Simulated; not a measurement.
```
! title: H-type TaSe2 bilayer (3R stacking) in a perpendicular field
! method: plane-wave DFT, PBE-D4, built-in PAW (and 3 further levels or steps)
! program: unnamed code
! settings of one run: cutoff 420 eV, 18×18×1 k-mesh, smearing width 0.05 eV, 2 layers, stack H-type TaSe2 bilayer (3R stacking), PAW set soft 2
! cost: 11 runs, 6.7 min in all on 4 threads of Intel Xeon Platinum 8488C (Sapphire Rapids), shared host (the runs of this entry)
! notes: The program’s warnings: xc potential rough in thin density. The first relaxation ran with spin and lost its moment, and the later runs have none; other magnetic states were not tried. Spin-orbit coupling is left out, which matters for the bands of elements this heavy.
! gap without field: none
! work function, upper face: 5.39 eV
! equivalent conductor thickness, atoms held: 11.9 Å
! equivalent conductor thickness, atoms relaxed: 12.0 Å
CELL_PARAMETERS angstrom
3.43870 0.00000 0.00000
-1.71935 2.97800 0.00000
0.00000 0.00000 27.73457
ATOMIC_POSITIONS crystal
Se 0.33333 0.66667 0.32450
Ta 0.00000 0.00000 0.38525
Se 0.33333 0.66667 0.44563
Se 0.66667 0.33333 0.55444
Ta 0.33333 0.66667 0.61485
Se 0.66667 0.33333 0.67550
```

```
! title: CrCl3 monolayer in a perpendicular field
! method: plane-wave DFT, r2SCAN-D4, built-in PAW (and 1 further level or step)
! program: unnamed code
! settings of one run: cutoff 500 eV, 12×12×1 k-mesh, smearing width 0.05 eV, collinear spin, 1 layers, stack CrCl3 monolayer, PAW set soft 2, starting moments -0.01 -0.01 -0.01 2.71 2.71 -0.01 -0.01 -0.01 μB
! cost: 8 runs, 24 min in all on 4 threads of Intel Xeon Platinum 8488C (Sapphire Rapids), shared host (the runs of this entry)
! notes: The run is spin-polarised, with a total moment of 6.00 μB a cell (absolute 6.58). The program’s warnings: stability check not made and xc potential rough in thin density. Semilocal functionals give gaps that are too small, and excitons are not included.
! gap without field: 2.59 eV
! ionisation energy, upper face: 7.42 eV
! electron affinity, upper face: 4.83 eV
! equivalent conductor thickness, atoms held: 3.99 Å
CELL_PARAMETERS angstrom
5.98183 0.00000 0.00000
-2.99092 5.18042 0.00000
0.00000 0.00000 20.67111
ATOMIC_POSITIONS crystal
Cl 0.64469 0.00000 0.43539
Cl 0.00000 0.64469 0.43539
Cl 0.35531 0.35531 0.43539
Cr 0.33333 0.66667 0.50000
Cr 0.66667 0.33333 0.50000
Cl 0.35531 0.00000 0.56461
Cl 0.00000 0.35531 0.56461
Cl 0.64469 0.64469 0.56461
```

[Logs are printed without paths, hosts, clocks, repeated set-up lines and the standing remarks that a program may print on its own settings, such as how far it seeks lower states.]

[Hosts, paths, dates, database ids (printed as entryN), source tags and the programs' standing remarks are cut or masked in the printed files.]

[Maps of the electrostatic potential energy from the program leave out the sawtooth potential of an applied field or a dipole correction, so their vacuum need not be flat; planar profiles and work functions include it.]
